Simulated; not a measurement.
## Random alloy of the zinc-blende GaP-InP line, x = 0.875 (64 atoms): a reference run and its variants

The cell holds 64 atoms: 28 In, 32 P and 4 Ga. Cell: a = 11.807 Å, b = 11.807 Å, c = 11.807 Å, α = 90.0°, β = 90.0°, γ = 90.0°. It derives from GaP (zinc-blende GaP-InP) and InP, repeated 2×2×2. Zinc-blende GaP-InP: 64 atoms, 28 of 32 Ga sites given to In at random, cell and internal coordinates interpolated linearly between the end members (Vegard's rule); not relaxed, displaced by a Gaussian of 0.02 Å. Lattice constants are starting values near those of PBE.

Geometry: as in the input.

Reference run: Kohn-Sham DFT, PBE, PAW (set soft_2), plane waves, cutoff 420 eV, Γ point, fermi-dirac smearing of 0.05 eV.

- r.m.s. force component: 0.3554 eV/Å
- pressure: 0.5083 GPa
- gap (highest filled to lowest empty level): 0.4707 eV
- SCF cycles: 8
- time: 16 s on 4 threads of AMD EPYC 9B14 (Zen 4), shared host

**Question.** The same geometry is run again with each of these changes. How far do the results move, and how long does each run take?
- functional HSE06
- functional r2SCAN (500 eV)
- functional LDA
- functional PBE0
- functional PBEsol
- functional B3LYP
- scf.occupations.method = "methfessel_paxton", scf.occupations.width = 0.025 and total_charge = -1

Each row is set against the plane-wave reference (Kohn-Sham DFT, PBE, PAW (set soft_2), plane waves; r.m.s. force component 0.355 eV/Å). Times are for 4 threads of AMD EPYC 9B14 (Zen 4), shared host. The reference's time includes grids, which some other runs skip.

| run | Δ force, r.m.s. (meV/Å) | share of r.m.s. force (%) | Δ pressure (GPa) | Δ gap (eV) | cycles | time | host memory (GiB) |
| --- | --- | --- | --- | --- | --- | --- | --- |
| reference | - | - | - | - | 8 | 16 s | 2.0 |
| functional HSE06 | 15.2 | 4.27 | -1.88 | 0.816 | 25 | 4.5 min | 4.5 |
| functional r2SCAN (500 eV) | 16.7 | 4.70 | -1.74 | 0.430 | 9 | 37 s | 4.4 |
| functional LDA | 29.0 | 8.15 | -4.13 | - | 8 | 14 s | 1.9 |
| functional PBE0 | 17.2 | 4.83 | -2.10 | 1.48 | 25 | 4.5 min | 4.5 |
| functional PBEsol | 14.9 | 4.20 | -2.53 | -0.093 | 8 | 15 s | 2.0 |
| functional B3LYP | 20.7 | 5.82 | 0.839 | 1.05 | 20 | 4.1 min | 4.5 |
| scf.occupations.method = "methfessel_paxton", scf.occupations.width = 0.025 and total_charge = -1 | 7.58 | 2.13 | - | - | 15 | 20 s | 2.0 |

Among the changes of functional, dispersion, potentials or spin set against this reference, functional LDA moves the forces most, by 29 meV/Å r.m.s. (8.2 %). The gap changes by +0.82 eV with HSE06. 

[Hosts, paths, dates, database ids (printed as entryN), source tags and the programs' standing remarks are cut or masked in the printed files.]
